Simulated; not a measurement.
# Stack of F-CC-F chair under graphene, upper layer turned by 180° in a perpendicular field, part 3 of 4

Wanted: the out-of-plane response of the stack of F-CC-F chair under graphene, upper layer turned by 180°. A positive field points along +c.

Plane-wave DFT, PBE-D3(BJ), built-in PAW (the session's first sound run).

So far. Step 8 (Single point, field 0.3 V/Å): The dipole is 0.0632 e·Å, 0.0618 e·Å from its value without field.

**9. Response, atoms held**

This step: plane-wave DFT, PBE-D3(BJ), built-in PAW; response to a field along the normal, atoms held.

The dipoles give the slope, and the difference of two potentials shows where the field is screened.

This step gave:

* equivalent conductor thickness p/(ε₀AE): 7.022 Å
* distance between the outer atoms: 6.382 Å

The dipole of the cell by applied field:

```csv
applied field (V/Å),dipole of the cell (e·Å)
-0.050,-0.00900
0.000,0.00147
0.050,0.0122
0.100,0.0231
0.200,0.0446
0.300,0.0632
```

Local field over the applied field, running mean. From the potentials at -0.05 and 0.05 V/Å; running mean over 2.5 Å. The local field over applied field by z:

z (Å), local field over applied field and a bar:
```
      4.5      1.000 ##############################
      5.0      1.000 ##############################
      5.5      0.999 ##############################
      6.0      0.997 ##############################
      6.5      0.989 ##############################
      7.0      0.956 #############################
      7.5      0.862 #########################
      8.0      0.722 #####################
      8.5      0.569 ################
      9.0      0.423 ###########
      9.5      0.267 ######
     10.0      0.182 ###
     10.5      0.145 ##
     11.0      0.114 #
     11.5      0.092 
     12.0      0.126 #
     12.5      0.157 ##
     13.0      0.177 ###
     13.5      0.184 ###
     14.0      0.177 ###
     14.5      0.149 ##
     15.0      0.142 ##
     15.5      0.216 ####
     16.0      0.361 #########
     16.5      0.535 ###############
     17.0      0.715 #####################
     17.5      0.871 ##########################
     18.0      0.954 ############################
     18.5      0.986 ##############################
     19.0      0.996 ##############################
     19.5      0.999 ##############################
     20.0      1.000 ##############################
```

The induced electron density oscillates, so the rows of the table below give means over windows of 0.5 Å about each position, cut where the curve ends. Its maxima inside the range that stand out by 2 % of the span (Å: e/Å³ per V/Å): 8.53: 0.00458, 9.21: 0.00178, 10.29: 0.00336, 11.38: 8.3e-4, 14.36: 0.00128, 15.44: 9.0e-4. Its minima: 8.94: -1.0e-5, 9.75: -8.1e-4, 10.84: -0.00241, 12.60: -0.00149, 15.04: -7.6e-4, 16.25: -0.00449.

Electrons, planar mean, per unit field. Table of induced electron density by z; means over each step:

```
z (Å)  induced electron density (e/Å³ per V/Å)
  4.5                                   2.7e-7
  5.0                                   8.2e-7
  5.5                                   2.7e-6
  6.0                                   9.6e-6
  6.5                                   3.8e-5
  7.0                                   1.6e-4
  7.5                                   6.5e-4
  8.0                                  0.00227
  8.5                                  0.00404
  9.0                                  0.00105
  9.5                                   1.7e-4
 10.0                                   9.1e-4
 10.5                                  0.00144
 11.0                                 -0.00126
 11.5                                   6.7e-4
 12.0                                   5.4e-5
 12.5                                 -0.00109
 13.0                                  -9.0e-4
 13.5                                   1.2e-4
 14.0                                   9.1e-4
 14.5                                  0.00102
 15.0                                  -3.1e-4
 15.5                                   1.1e-4
 16.0                                 -0.00339
 16.5                                 -0.00382
 17.0                                 -0.00191
 17.5                                  -6.8e-4
 18.0                                  -2.0e-4
 18.5                                  -5.5e-5
 19.0                                  -1.4e-5
 19.5                                  -3.0e-6
 20.0                                  -6.7e-7
```

By hand: between -0.05 and 0.05 V/Å the dipole changes by 0.02122 e·Å, a slope of 0.2122 e·Å²/V. A perfect conductor of thickness t has p = ε₀AEt, so t = 180.95 × 0.2122 / 5.512 = 6.97 Å (e/ε₀ = 180.95 V·Å, A in Å²).

The induced dipole is that of a conductor 7.02 Å thick.

**10. Relaxing in the field, field 0.1 V/Å**

This step: plane-wave DFT, PBE-D3(BJ), built-in PAW.

Now the atoms may follow the field. A weak field makes forces of meV/Å to tens of meV/Å, so the force tolerance is set well below the usual one.

input.yaml

```yaml
crystal:
  lattice:
    - [2.5227354799, 0.0, 0.0]
    - [-1.2613677399, 2.1847530126, 0.0]
    - [0.0, 0.0, 24.3817949322]
  atoms:
    - { symbol: F, position: [0.6666666667, 0.3333333333, 0.3691278688] }
    - { symbol: C, position: [0.6666666667, 0.3333333333, 0.4254019632] }
    - { symbol: C, position: [0.3333333333, 0.6666666667, 0.445750041] }
    - { symbol: F, position: [0.3333333333, 0.6666666667, 0.5020317018] }
    - { symbol: C, position: [0.6666666667, 0.3333333333, 0.6308721312] }
    - { symbol: C, position: [0.0, 0.0, 0.6308720845] }
kpoints:
  mp_grid: { grid: [18, 18, 1] }
hamiltonian:
  xc: pbe
  dispersion: d3bj
scf:
  occupations: { method: fermi_dirac, width: 0.02585 }
  convergence: { dr2_threshold: 1.0e-10 }
efield:
  axis: 3
  dipole_correction: true
  ramp_position: 0.97
  ramp_width: 0.06
  amplitude: 0.1
relax:
  f_tol: 0.001
  max_steps: 60
output:
  write_potential: true
  write_density: true
  volumetric_format: npy
```

Command:

```
dft run input.yaml --threads 4 --pin off --max-ram 6144MiB --backend cpu --events-out ev --progress --plain --runs-dir out
```

Numbers of over 12 decimals in the logs are rounded to 6 here.

Output:

```text
[...]
Crystal: 6 atoms, lattice volume = 134.382 Å³
Basis set: ecut = 420 eV, 2667 PW (Γ), exchange–correlation on 36×36×360 points (8 copies of the dense FFT grid, shifted against one another)
Bands: 21, of which v1, the nominal top of the filled ones, is band 15 counted from 1 (14 counted from 0)
Symmetry: 6 space group operations
[...]
k-points: 37 of 324 (time reversal used)
[...]
SCF iter   1: F=—  HF=-2620.260904 eV  |F-HF|=—  |Δ(HF+E_count)|=         —  Δρ=7.98e-2  dr2=4.95e0  ethr=3.10e-3  p=0.025 e·Å  D=3.42e-2 V/Å  ΔV_dip=-0.83 eV  dr2_dipole=6.03e-4  V_vac-E_F(+/−)=8.57/7.25 eV  ⟨swp⟩=7.7  Hψ=4524  notcnv=0
[...]
SCF iter  16: F=-2618.575055 eV  HF=-2618.575055 eV  |F-HF|=1.02e-10  |Δ(HF+E_count)|=  2.51e-10  Δρ=1.36e-7  dr2=1.63e-11  ethr=1.00e-12  p=0.024 e·Å  D=3.22e-2 V/Å  ΔV_dip=-0.79 eV  dr2_dipole=6.42e-14  V_vac-E_F(+/−)=5.11/3.74 eV  ⟨swp⟩=6.2  Hψ=4699  notcnv=0
SCF 1 converged in 16 iterations: F = -2618.575055 eV  dr2 = 1.63e-11
[...]
relax step   1: F+E_penalty+E_count = -2618.57505529 eV  Δ(F+E_penalty+E_count) = +0.000e0 eV  max|allowed force component| = 4.286e-2 eV/Å  Δτ_max = 0.0000 Å  (16 SCF iters, accepted)
[...]
SCF iter   7: F=-2618.575071 eV  HF=-2618.575070 eV  |F-HF|=6.17e-9  |Δ(HF+E_count)|=   3.58e-8  Δρ=3.58e-7  dr2=5.10e-11  ethr=1.00e-12  p=0.024 e·Å  D=3.25e-2 V/Å  ΔV_dip=-0.79 eV  dr2_dipole=2.27e-12  V_vac-E_F(+/−)=5.11/3.75 eV  ⟨swp⟩=7.0  Hψ=5055  notcnv=0
SCF 2 converged in 7 iterations: F = -2618.575071 eV  dr2 = 5.10e-11
relax step   2: F+E_penalty+E_count = -2618.57507050 eV  Δ(F+E_penalty+E_count) = -1.521e-5 eV  max|allowed force component| = 2.203e-2 eV/Å  Δτ_max = 0.0027 Å  (7 SCF iters, accepted)
SCF iter   1: F=—  HF=-2618.575054 eV  |F-HF|=—  |Δ(HF+E_count)|=         —  Δρ=2.67e-4  dr2=4.54e-5  ethr=1.42e-6  p=0.024 e·Å  D=3.25e-2 V/Å  ΔV_dip=-0.79 eV  dr2_dipole=2.73e-6  V_vac-E_F(+/−)=5.11/3.75 eV  ⟨swp⟩=2.0  Hψ=1927  notcnv=0  defer=46
[...]
SCF iter   7: F=-2618.575076 eV  HF=-2618.575076 eV  |F-HF|=8.59e-10  |Δ(HF+E_count)|=   6.99e-9  Δρ=2.10e-7  dr2=1.60e-11  ethr=1.00e-12  p=0.024 e·Å  D=3.28e-2 V/Å  ΔV_dip=-0.80 eV  dr2_dipole=9.94e-13  V_vac-E_F(+/−)=5.11/3.76 eV  ⟨swp⟩=6.3  Hψ=4792  notcnv=0
SCF 3 converged in 7 iterations: F = -2618.575076 eV  dr2 = 1.60e-11
relax step   3: F+E_penalty+E_count = -2618.57507578 eV  Δ(F+E_penalty+E_count) = -5.279e-6 eV  max|allowed force component| = 3.280e-3 eV/Å  Δτ_max = 0.0013 Å  (7 SCF iters, accepted)
SCF iter   1: F=—  HF=-2618.575045 eV  |F-HF|=—  |Δ(HF+E_count)|=         —  Δρ=1.40e-4  dr2=1.10e-5  ethr=3.88e-7  p=0.024 e·Å  D=3.28e-2 V/Å  ΔV_dip=-0.80 eV  dr2_dipole=1.32e-7  V_vac-E_F(+/−)=5.11/3.76 eV  ⟨swp⟩=2.1  Hψ=1796  notcnv=0  defer=45
[...]
SCF iter   7: F=-2618.575076 eV  HF=-2618.575076 eV  |F-HF|=1.78e-10  |Δ(HF+E_count)|=  5.25e-10  Δρ=9.06e-8  dr2=3.16e-12  ethr=1.00e-12  p=0.024 e·Å  D=3.28e-2 V/Å  ΔV_dip=-0.80 eV  dr2_dipole=5.01e-14  V_vac-E_F(+/−)=5.11/3.76 eV  ⟨swp⟩=5.7  Hψ=4371  notcnv=0
SCF 4 converged in 7 iterations: F = -2618.575076 eV  dr2 = 3.16e-12
relax step   4: F+E_penalty+E_count = -2618.57507597 eV  Δ(F+E_penalty+E_count) = -1.849e-7 eV  max|allowed force component| = 6.584e-4 eV/Å  Δτ_max = 0.0007 Å  (7 SCF iters, accepted)
[...]
the band table was solved once a step of the walk had ended and its energy, with any forces and stress, was formed, with the checks that follow a solve (6400 applications of the Hamiltonian). They found nothing against the state; the energy, forces and stress were not computed again (output.eigenvalues in the input reference)
[...]
SCF converged after 7 iterations
Free energy (F): -2618.575076 eV
[...]
Internal energy: -2618.574560 eV  (E = F + TS)
E sigma→0 (E₀):  -2618.574818 eV
Entropy (-TS):   -0.000516 eV (-0.086 meV/atom)
Fermi energy:    0.197264 eV
Dipole field:    D = 0.032819 V/Å  (p = 0.024372 e·Å, saw-weighted, corrected)
Work function:   not extracted (applied field tilts the vacuum); planar V_es + V_field profile in the machine report
[...]
--- Forces (eV/Å), atoms counted from 1 ---
  atom   1  F      0.00000000    -0.00000000     0.00008291
  atom   2  C      0.00000000     0.00000000    -0.00037790
  atom   3  C      0.00000000    -0.00000000    -0.00032704
  atom   4  F      0.00000000     0.00000000     0.00065832
  atom   5  C      0.00000000    -0.00000000     0.00009388
  atom   6  C     -0.00000000     0.00000000    -0.00013097
  max |Σ_I F_I| component: 7.94e-7 eV/Å
--- Band table (eV; the first three rows and the last of 37) ---
  k-point 0: bands = [... 11 lower, -2.9150, -2.9150, -2.8547, -2.8547, 0.1767, 4.1150, 4.2214, 4.8417, ... 2 higher]
  k-point 1: bands = [... 11 lower, -3.1475, -3.1435, -3.0021, -2.9982, 0.3564, 4.2068, 4.3167, 4.8626, ... 2 higher]
  k-point 2: bands = [... 11 lower, -3.9428, -3.7137, -3.3873, -3.2188, 0.7716, 4.4755, 4.5899, 4.9798, ... 2 higher]
  k-point 36: bands = [... 11 lower, -6.7826, -6.7813, -6.2091, 0.2161, 0.2163, 5.9442, 5.9478, 8.0413, ... 2 higher]
--- Relaxed structure (4 steps of the walk, 4 accepted, 0 SCFs on fresh bases) ---
  F+E_penalty+E_count = -2618.57507597 eV   max|allowed force component| = 6.584e-4 eV/Å
  atoms:
    - { symbol: F, position: [0.666667, 0.333333, 0.369065] }
    - { symbol: C, position: [0.666667, 0.333333, 0.425381] }
    - { symbol: C, position: [0.333333, 0.666667, 0.445707] }
    - { symbol: F, position: [0.333333, 0.666667, 0.501991] }
    - { symbol: C, position: [0.666667, 0.333333, 0.630955] }
    - { symbol: C, position: [-1.953170135845808e-17, -1.8503717076817368e-17, 0.630956] }
```

It took 19 s on 4 threads of Arm Neoverse N1, shared host; peak memory 0.41 GiB.

No atom moved by 0.005 Å in the relaxation.

This step gave:

* energy at zero smearing: -2618.5748 eV
* dipole along the normal: 0.02437 e·Å

The relaxation took 4 steps and lowered the energy by 2.1e-5 eV; the largest force on the free atoms ends at 6.6e-4 eV/Å.

The dipole is 0.0244 e·Å, 0.0229 e·Å from its value without field.

**11. Relaxing in the field, field -0.1 V/Å**

The opposite sign, again from the field-free geometry; the difference of the two cancels what relaxes without a field.

Edit input.yaml of step 10 so:

```diff
@@ -25,3 +25,3 @@
   ramp_width: 0.06
-  amplitude: 0.1
+  amplitude: -0.1
 relax:
```

Output:

```text
[...]
Crystal: 6 atoms, lattice volume = 134.382 Å³
Basis set: ecut = 420 eV, 2667 PW (Γ), exchange–correlation on 36×36×360 points (8 copies of the dense FFT grid, shifted against one another)
Bands: 21, of which v1, the nominal top of the filled ones, is band 15 counted from 1 (14 counted from 0)
Symmetry: 6 space group operations
[...]
k-points: 37 of 324 (time reversal used)
[...]
F+E_penalty+E_count = -2618.57463455 eV   max|allowed force component| = 5.012e-4 eV/Å
  atoms:
    - { symbol: F, position: [0.666667, 0.333333, 0.369171] }
    - { symbol: C, position: [0.666667, 0.333333, 0.425405] }
    - { symbol: C, position: [0.333333, 0.666667, 0.445773] }
    - { symbol: F, position: [0.333333, 0.666667, 0.502056] }
    - { symbol: C, position: [0.666667, 0.333333, 0.630825] }
    - { symbol: C, position: [-1.953170135845812e-17, -1.8503717076816265e-17, 0.630826] }
[key lines of the parts left out:]
SCF converged after 8 iterations
Free energy (F): -2618.574635 eV
Fermi energy:    0.085739 eV
Dipole field:    D = -0.025243 V/Å  (p = -0.018747 e·Å, saw-weighted, corrected)
```

Wall time 18 s (4 threads); peak memory 0.41 GiB; 69 s of CPU time.

Hardly anything moved in the relaxation; the energy changed by under 0.2 meV an atom.

This step gave:

```
energy at zero smearing : -2618.5744 eV
dipole along the normal : -0.01875 e·Å
```

The relaxation took 4 steps and lowered the energy by 1.9e-5 eV; the largest force on the free atoms ends at 5.0e-4 eV/Å.

The dipole is -0.0187 e·Å, -0.0202 e·Å from its value without field.

**12. Response, atoms relaxed**

This step: plane-wave DFT, PBE-D3(BJ), built-in PAW; response to a field along the normal, atoms relaxed.

The same analysis on the two relaxed runs holds the ionic part too; their mesh is coarser, so small differences from the held value can come from that.

This step gave:

- equivalent conductor thickness p/(ε₀AE): 7.078 Å
- distance between the outer atoms: 6.380 Å

Table of dipole of the cell by applied field:

```csv
applied field (V/Å),dipole of the cell (e·Å)
-0.1000,-0.0187
0.1000,0.0244
```

Local field over the applied field, running mean. From the potentials at -0.1 and 0.1 V/Å; running mean over 2.5 Å. Local field over applied field against z:

```
z (Å)  local field over applied field
  4.5                           1.000
  5.0                           1.000
  5.5                           0.999
  6.0                           0.997
  6.5                           0.986
  7.0                           0.913
  7.5                           0.787
  8.0                           0.770
  8.5                           0.557
  9.0                           0.334
  9.5                           0.250
 10.0                           0.293
 10.5                          0.0253
 11.0                           0.101
 11.5                           0.209
 12.0                           0.148
 12.5                          0.0871
 13.0                           0.244
 13.5                           0.368
 14.0                           0.262
 14.5                          -0.159
 15.0                          0.0470
 15.5                           0.164
 16.0                           0.158
 16.5                           0.382
 17.0                            1.01
 17.5                           0.955
 18.0                           0.970
 18.5                           0.989
 19.0                           0.997
 19.5                           0.999
 20.0                           1.000
```

Electrons, planar mean, per unit field. Induced electron density against z:

| z (Å) | induced electron density (e/Å³ per V/Å) |
| --- | --- |
| 5.5 | 4.3e-6 |
| 6.0 | 6.5e-6 |
| 6.5 | 3.7e-5 |
| 7.0 | 1.8e-4 |
| 7.5 | 8.6e-4 |
| 8.0 | 0.00475 |
| 8.5 | 0.0307 |
| 9.0 | -0.00148 |
| 9.5 | -0.0224 |
| 10.0 | 0.00283 |
| 10.5 | 0.00755 |
| 11.0 | -0.00877 |
| 11.5 | 0.00206 |
| 12.0 | 0.0219 |
| 12.5 | -0.0262 |
| 13.0 | -0.00594 |
| 13.5 | -7.5e-4 |
| 14.0 | -0.00142 |
| 14.5 | -0.0101 |
| 15.0 | -0.0248 |
| 15.5 | 0.0112 |
| 16.0 | 0.0174 |
| 16.5 | 0.00161 |
| 17.0 | -8.2e-4 |
| 17.5 | -4.6e-4 |
| 18.0 | -1.6e-4 |
| 18.5 | -4.4e-5 |
| 19.0 | -1.3e-5 |
| 19.5 | -1.2e-6 |

The induced dipole is that of a conductor 7.08 Å thick.

**13. Same geometry, cutoff 420 eV, functional LDA**

This step: plane-wave DFT, LDA, built-in PAW.

The geometry is kept and the functional is LDA; other changes against the main runs: SCF threshold 1.0e-10 → 1.0e-09 eV, k-mesh 24×24×1 → 12×12×1 and no dispersion term, which doesn't act on the electrons.

Edit input.yaml of step 11 so:

```diff
@@ -13,9 +13,8 @@
 kpoints:
-  mp_grid: { grid: [18, 18, 1] }
+  mp_grid: { grid: [12, 12, 1] }
 hamiltonian:
-  xc: pbe
-  dispersion: d3bj
+  xc: lda
 scf:
   occupations: { method: fermi_dirac, width: 0.02585 }
-  convergence: { dr2_threshold: 1.0e-10 }
+  convergence: { dr2_threshold: 1.0e-09 }
 efield:
@@ -25,6 +24,3 @@
   ramp_width: 0.06
-  amplitude: -0.1
-relax:
-  f_tol: 0.001
-  max_steps: 60
+  amplitude: 0.1
 output:
```

Output:

```text
[...]
Crystal: 6 atoms, lattice volume = 134.382 Å³
Basis set: ecut = 420 eV, 2667 PW (Γ)
Bands: 21, of which v1, the nominal top of the filled ones, is band 15 counted from 1 (14 counted from 0)
Symmetry: 6 space group operations
[...]
k-points: 19 of 144 (time reversal used)
[...]
SCF iter   1: F=—  HF=-2559.040512 eV  |F-HF|=—  |Δ(HF+E_count)|=         —  Δρ=7.76e-2  dr2=4.65e0  ethr=3.10e-3  p=0.025 e·Å  D=3.42e-2 V/Å  ΔV_dip=-0.83 eV  dr2_dipole=6.28e-4  V_vac-E_F(+/−)=8.76/7.44 eV  ⟨swp⟩=7.7  Hψ=2351  notcnv=0
[...]
SCF iter  14: F=-2557.230814 eV  HF=-2557.230814 eV  |F-HF|=1.00e-10  |Δ(HF+E_count)|=  3.29e-10  Δρ=1.36e-7  dr2=1.41e-10  ethr=3.33e-12  p=0.032 e·Å  D=4.32e-2 V/Å  ΔV_dip=-1.05 eV  dr2_dipole=5.00e-11  V_vac-E_F(+/−)=5.40/4.30 eV  ⟨swp⟩=12.6  Hψ=1585  notcnv=0
SCF 1 converged in 14 iterations: F = -2557.230814 eV  dr2 = 1.41e-10
[...]
SCF converged after 14 iterations
Free energy (F): -2557.230814 eV
[...]
Internal energy: -2557.229631 eV  (E = F + TS)
E sigma→0 (E₀):  -2557.230222 eV
Entropy (-TS):   -0.001183 eV (-0.197 meV/atom)
Fermi energy:    -0.211629 eV
Dipole field:    D = 0.043222 V/Å  (p = 0.032099 e·Å, saw-weighted, corrected)
Work function:   not extracted (applied field tilts the vacuum); planar V_es + V_field profile in the machine report
[...]
--- Band table (eV; the first three rows and the last of 19) ---
  k-point 0: bands = [... 11 lower, -3.2547, -3.2547, -3.1287, -3.1287, -0.2186, 3.9018, 4.2773, 4.5347, ... 2 higher]
  k-point 1: bands = [... 11 lower, -3.8738, -3.6087, -3.5692, -3.3111, 0.1584, 4.1031, 4.4698, 4.6410, ... 2 higher]
  k-point 2: bands = [... 11 lower, -5.4327, -4.6425, -4.3095, -3.7077, 0.8639, 4.6148, 4.8413, 5.1974, ... 2 higher]
  k-point 18: bands = [... 11 lower, -7.0496, -7.0328, -6.4750, -0.1966, -0.1965, 5.5898, 5.6380, 7.5332, ... 2 higher]
```

Run time: 4.5 s. Hardware: 4 threads; peak memory 0.34 GiB; 17 s of CPU time.

This step gave:

- energy at zero smearing: -2557.2302 eV
- dipole along the normal: 0.03210 e·Å

The dipole is 0.0321 e·Å.

**14. Same geometry, cutoff 420 eV, functional LDA (run 2)**

The same run in the opposite field.

Edit input.yaml of step 13 so:

```diff
@@ -24,3 +24,3 @@
   ramp_width: 0.06
-  amplitude: 0.1
+  amplitude: -0.1
 output:
```

Output:

```text
[...]
Crystal: 6 atoms, lattice volume = 134.382 Å³
Basis set: ecut = 420 eV, 2667 PW (Γ)
Bands: 21, of which v1, the nominal top of the filled ones, is band 15 counted from 1 (14 counted from 0)
Symmetry: 6 space group operations
[...]
k-points: 19 of 144 (time reversal used)
[...]
k-point 0: bands = [... 11 lower, -3.3355, -3.3355, -3.1603, -3.1603, -0.2456, 3.4973, 4.4970, 4.4970, ... 2 higher]
  k-point 1: bands = [... 11 lower, -3.9547, -3.6501, -3.6389, -3.3420, 0.1315, 3.7064, 4.5606, 4.7267, ... 2 higher]
  k-point 2: bands = [... 11 lower, -5.5141, -4.6700, -4.3905, -3.7370, 0.8362, 4.3124, 4.7505, 5.3718, ... 2 higher]
  k-point 18: bands = [... 11 lower, -7.0968, -7.0287, -6.4967, -0.2861, -0.2859, 5.5454, 5.6221, 7.5014, ... 2 higher]
[key lines of the parts left out:]
SCF converged after 12 iterations
Free energy (F): -2557.228951 eV
Fermi energy:    -0.289942 eV
Dipole field:    D = -0.017944 V/Å  (p = -0.013326 e·Å, saw-weighted, corrected)
```

Elapsed: 4.5 s, on 4 threads; peak memory 0.34 GiB.

The dipole is -0.0133 e·Å.

**15. Response at this level**

This step: plane-wave DFT, LDA, built-in PAW; response to a field along the normal, atoms held.

The two signs of the field give the slope at this level.

This step gave:

| Item | Value |
| --- | --- |
| equivalent conductor thickness p/(ε₀AE) | 7.457 Å |
| distance between the outer atoms | 6.382 Å |

The induced dipole is that of a conductor 7.46 Å thick.

(Continued in part 4 of 4.)

[Logs are printed without paths, hosts, clocks, repeated set-up lines and the standing remarks that a program may print on its own settings, such as how far it seeks lower states.]

[Hosts, paths, dates, database ids (printed as entryN), source tags and the programs' standing remarks are cut or masked in the printed files.]

[Maps of the electrostatic potential energy from the program leave out the sawtooth potential of an applied field or a dipole correction, so their vacuum need not be flat; planar profiles and work functions include it.]
